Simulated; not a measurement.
# Ba3EuAl16 (Eu on 25 % of the Ba sites, one arrangement): unfolded bands, part 2 of 2

Wanted: the spectral function A(k,E) of Ba3EuAl16 (Eu on 25 % of the Ba sites, one arrangement) along the parent's path. Spin–orbit coupling is left out of the bands unless a step names it.

DFT, PBE+U, plane-wave PAW, default files, scalar-relativistic (the session's first sound run).

So far: The structure; Relaxing the atoms; Unfolding onto the small cell.

The structure was built from a prototype and need not be the compound's stable phase.

### Step 3. Unfolding onto the small cell (continued)

The largest force component on a free atom is 0.009 eV/Å, so the atoms are at rest for these settings too. At the Fermi level the DOS is 5.62 states/eV a cell, and on the broadened curves Al 3p holds 65 % of the total there.

### Step 4. With PBEsol

This step: DFT, PBEsol+U, plane-wave PAW, default files, scalar-relativistic.

The run is repeated with PBEsol on the same cell, to see how much the levels hang on the functional.

Input file input.yaml:

```yaml
crystal:
  lattice:
    - [4.5064342557, -4.5064342557, 0.0]
    - [-2.2532171278, -6.7596513835, 5.6571461637]
    - [-6.7596513835, -2.2532171278, -5.6571461637]
  atoms:
    - { symbol: Eu, position: [0.5, 0.75, 0.75], spin: 7.0 }
    - { symbol: Ba, position: [0.0, 0.5002566063, 0.5002566063] }
    - { symbol: Ba, position: [0.5, 0.25, 0.25] }
    - { symbol: Ba, position: [0.0, -0.0002566063, -0.0002566063] }
    - { symbol: Al, position: [0.8816244077, 0.3683755923, 0.1316244077] }
    - { symbol: Al, position: [0.3822945656, 0.1154841575, 0.8800732887] }
    - { symbol: Al, position: [0.8830659914, 0.8669340086, 0.6330659914] }
    - { symbol: Al, position: [0.3822945656, 0.6199267113, 0.3845158425] }
    - { symbol: Al, position: [0.1183755923, 0.1316244077, 0.3683755923] }
    - { symbol: Al, position: [0.6177054344, 0.8800732887, 0.1154841575] }
    - { symbol: Al, position: [0.1169340086, 0.6330659914, 0.8669340086] }
    - { symbol: Al, position: [0.6177054344, 0.3845158425, 0.6199267113] }
    - { symbol: Al, position: [0.0002976235, 0.8751617109, 0.3759724699] }
    - { symbol: Al, position: [0.4994868646, 0.6248382891, 0.1240275301] }
    - { symbol: Al, position: [-0.0002976235, 0.3759724699, 0.8751617109] }
    - { symbol: Al, position: [0.5005131354, 0.1240275301, 0.6248382891] }
    - { symbol: Al, position: [0.5005131354, 0.8751617109, 0.3759724699] }
    - { symbol: Al, position: [-0.0002976235, 0.6248382891, 0.1240275301] }
    - { symbol: Al, position: [0.4994868646, 0.3759724699, 0.8751617109] }
    - { symbol: Al, position: [0.0002976235, 0.1240275301, 0.6248382891] }
magnetization:
  spin_polarized: true
kpoints:
  mp_grid: { grid: [6, 6, 6] }
scf:
  occupations: { method: fermi_dirac, width: 0.05 }
  n_extra_bands: 23
hamiltonian:
  xc: pbesol
  pseudopotentials: { kind: paw }
  hubbard: [{ species: Eu, l: f, u_eff: 6 }]
output:
  forces: true
  stress: true
  eigenstates:
    kpoints:
      - [0.0, 0.0, 0.0]
      - [0.0, -0.08333333, -0.08333333]
      - [0.0, -0.16666667, -0.16666667]
      - [0.0, -0.25, -0.25]
      - [0.0, -0.33333333, -0.33333333]
      - [0.0, -0.41666667, -0.41666667]
      # [... 33 more points ...]
      - [0.35056667, 0.32471667, -0.02585]
      - [0.42068, 0.28966, -0.13102]
    e_range: [-9.0, 4.0]
    unfold: { supercell_matrix: [[-1, 1, 0], [-1, 0, -2], [-1, -2, -2]] }
```

Launch:

```
$ dft run input.yaml --threads 8 --pin off --max-ram 12288MiB --backend cpu --events-out ev --progress --plain --runs-dir out
```

The job ended after 94 s (8 threads of AMD EPYC 7B13 (Zen 3), shared host; peak memory 3.8 GiB).

This step gave:

```yaml
free_energy: -34649.6665 eV
energy_at_zero_smearing: -34649.6435 eV
smearing_term_ts: 0.04599 eV
fermi_energy: 7.494 eV
magnetization: 7.051 μB
absolute_magnetization: 7.336 μB
pressure: -1.270 GPa
```

A(k,E), total, spin up over k along the path and E. Zero: Fermi level.

Ten even steps from '_' (0.04 eV⁻¹) to '@' (4.80 eV⁻¹), each cell a mean:
```
....::::--::::::::....::..__....______::........--::--..__..
::..::::++::______::--::::::--______::::..::::::--::==--::--
____..====--::::::----------==..____==..________..--++**==::
____--++....::::--..____..::----..==::::________..==--####++
--==::......::--::__________..==**==::::----::::====--++++++
++::..__............____..::....::..__..==++++**------::::--
..::::____________..::::..__..::--------....::--::::--::::==
::==::______________________..--++--::::--::::__..----==--..
::::--==::..................--------::::::::....::..::--==--
::::::--++++======++++++==--==--::--==--::::--==++====--==++
%%****++**####++++++++++##%%**======++++**%%%%@@@@%%++++==++
::--........::----------::::......::------::::::....::......
__..::..________....______::::::::::......__..______....____
------==::..____________....::::::::::::::--..________..____
::::::------::......__..::::..__________::::..__________....
______..::==++++++++++==::____________::____..__________....
____________..::::------..__________..________..____________
______________..::::::::--::______..____________..__....::..
____________....________..--==----..______________....____::
__________..________________....::..____________________..::
________::________________________....____________....::..__
____....____________________________....______..::....______
```
Columns: k along the path (Å⁻¹) from 0 to 3.85 (not evenly spaced); rows upwards: E (eV) from -8.7 to 3.59.

Peaks of A(k,E) at the labelled points: for each region the eleven nearest the zero at most, each over 6 % of that point's highest, and the highest may be left out; weight and spread sum the levels within three half widths or 0.3 eV, so near peaks share levels. Peaks of the spectral function, the first 40 of 45 rows:

| point | weight on | E (eV) | A (1/eV) | weight near the peak | rms spread of levels (eV) |
| --- | --- | --- | --- | --- | --- |
| Γ | total | -4.22 | 6.03 | 3.938 | 0.053 |
| Γ | total | -2.26 | 9.334 | 5.806 | 0.046 |
| Γ | total | -1.48 | 3.687 | 1.999 | 0.098 |
| Γ | total | -0.54 | 3.604 | 2.045 | 0.088 |
| Γ | total | 0.68 | 7.786 | 5.913 | 0.151 |
| Γ | total | 2.96 | 2.978 | 2.4 | 0.188 |
| X | total | -6.32 | 3.559 | 2.039 | 0.032 |
| X | total | -5.12 | 7.296 | 5.948 | 0.153 |
| X | total | -3 | 3.628 | 2.004 | 0.066 |
| X | total | -2.26 | 3.918 | 4.638 | 0.244 |
| X | total | -1.88 | 5.049 | 5.651 | 0.267 |
| X | total | 1.02 | 2.902 | 2.073 | 0.157 |
| X | total | 1.86 | 5.121 | 3.847 | 0.112 |
| X | total | 3.4 | 2.979 | 2.174 | 0.12 |
| P | total | -6.28 | 3.57 | 2 | 0.022 |
| P | total | -5.26 | 9.372 | 5.986 | 0.055 |
| P | total | -2.7 | 4.101 | 3.488 | 0.222 |
| P | total | -1.78 | 6.595 | 5.47 | 0.24 |
| P | total | -0.08 | 3.052 | 1.973 | 0.095 |
| P | total | 2.46 | 5.906 | 3.865 | 0.081 |
| P | total | 3.28 | 3.43 | 2.333 | 0.175 |
| N | total | -7 | 5.945 | 3.975 | 0.056 |
| N | total | -3.84 | 3.845 | 3.902 | 0.217 |
| N | total | -2.28 | 2.973 | 1.766 | 0.096 |
| N | total | -1.34 | 3.822 | 2.037 | 0.035 |
| N | total | -0.4 | 7.713 | 5.949 | 0.125 |
| N | total | 1.06 | 8.618 | 5.946 | 0.081 |
| M | total | -8.18 | 3.234 | 1.989 | 0.016 |
| M | total | -6.64 | 3.245 | 1.985 | 0.012 |
| M | total | -2.14 | 9.014 | 7.708 | 0.152 |
| M | total | -0.44 | 5.122 | 3.932 | 0.119 |
| M | total | 0.9 | 6.908 | 4.062 | 0.037 |
| M | total | 1.76 | 5.413 | 3.937 | 0.123 |
| M | total | 2.52 | 3.864 | 3.102 | 0.306 |
| M | total | 3.36 | 6.164 | 5.954 | 0.276 |
| S | total | -7.24 | 3.231 | 2.008 | 0.077 |
| S | total | -6.6 | 3.457 | 3.078 | 0.294 |
| S | total | -4.74 | 3.062 | 1.991 | 0.082 |
| S | total | -2.04 | 4.446 | 5.811 | 0.349 |
| S | total | -1.42 | 5.892 | 4.944 | 0.231 |

Levels are drawn here with a half width of 0.2 eV, so heights of A(k,E) don't compare between steps with other widths.

### Step 5. What came out

```yaml
least_gap_of_the_main_run_on_its_meshes_and_path: under 0.05 eV or none
weight_of_the_stored_levels_near_the_edges_6_ev_each_way_at_most_held_by_levels_of_under_half_a_state: 20 %, in 14.8 levels a point
strongest_listed_peak_within_13_ev_of_the_zero_at_1486p7_ev: 2.3 eV binding, mostly Eu 4f
strongest_listed_peak_within_13_ev_of_the_zero_at_21p2_ev: 2.2 eV binding, mostly Eu 4f
eu_4f_centre_of_the_filled_part: -2.31 eV (7.0 states an atom)
```

**Reading.** In Ba3EuAl16 (Eu on 25 % of the Ba sites, one arrangement), 68 % of the unfolded weight of the stored levels near the edges (6 eV each way at most) lies in levels of weight 0.8 or more, which follow one band of the small cell, and 20 % in levels under 0.5 (counting the strongest levels, 40 or so a point); close or degenerate levels can share a band's weight without a visible splitting, and the cell has no clear gap on its mesh. At 21.2 eV the valence spectrum has its highest listed peaks within 10.8 eV at 2.2 eV (Eu 4f), 4.3 eV (Al 3s) and 6.2 eV (Al 3s). At 1486.7 eV the valence spectrum has its highest listed peak within 13 eV at 2.3 eV (Eu 4f). The shell named is the one with most of the intensity, cross sections included, not always the one with most states there. In the main run, from 1486.7 eV towards hard X-rays the Ba 5s share grows by 9 points, as its cross section falls more slowly with photon energy than those of the shells it gains on. The state is magnetic, reached from one typed start; no other magnetic start was tried. Band theory can't give the multiplets or the screened and unscreened peaks that open f shells show in photoemission, so the f part is a rough guide. Spin–orbit coupling is left out, which matters for the heavy atoms here. Point labels of the unfolded spectra are those of the small cell's ideal zone; band tables of other cells use their own zones, and a strained cell shifts the points a little. In an ordered cell, fractional weights come from the new period, which folds the small cell's bands onto each other and mixes them.

[Logs are printed without paths, hosts, clocks, repeated set-up lines and the standing remarks that a program may print on its own settings, such as how far it seeks lower states.]

[Hosts, paths, dates, database ids (printed as entryN), source tags and the programs' standing remarks are cut or masked in the printed files.]

[Maps of the electrostatic potential energy from the program leave out the sawtooth potential of an applied field or a dipole correction, so their vacuum need not be flat; work functions include it.]
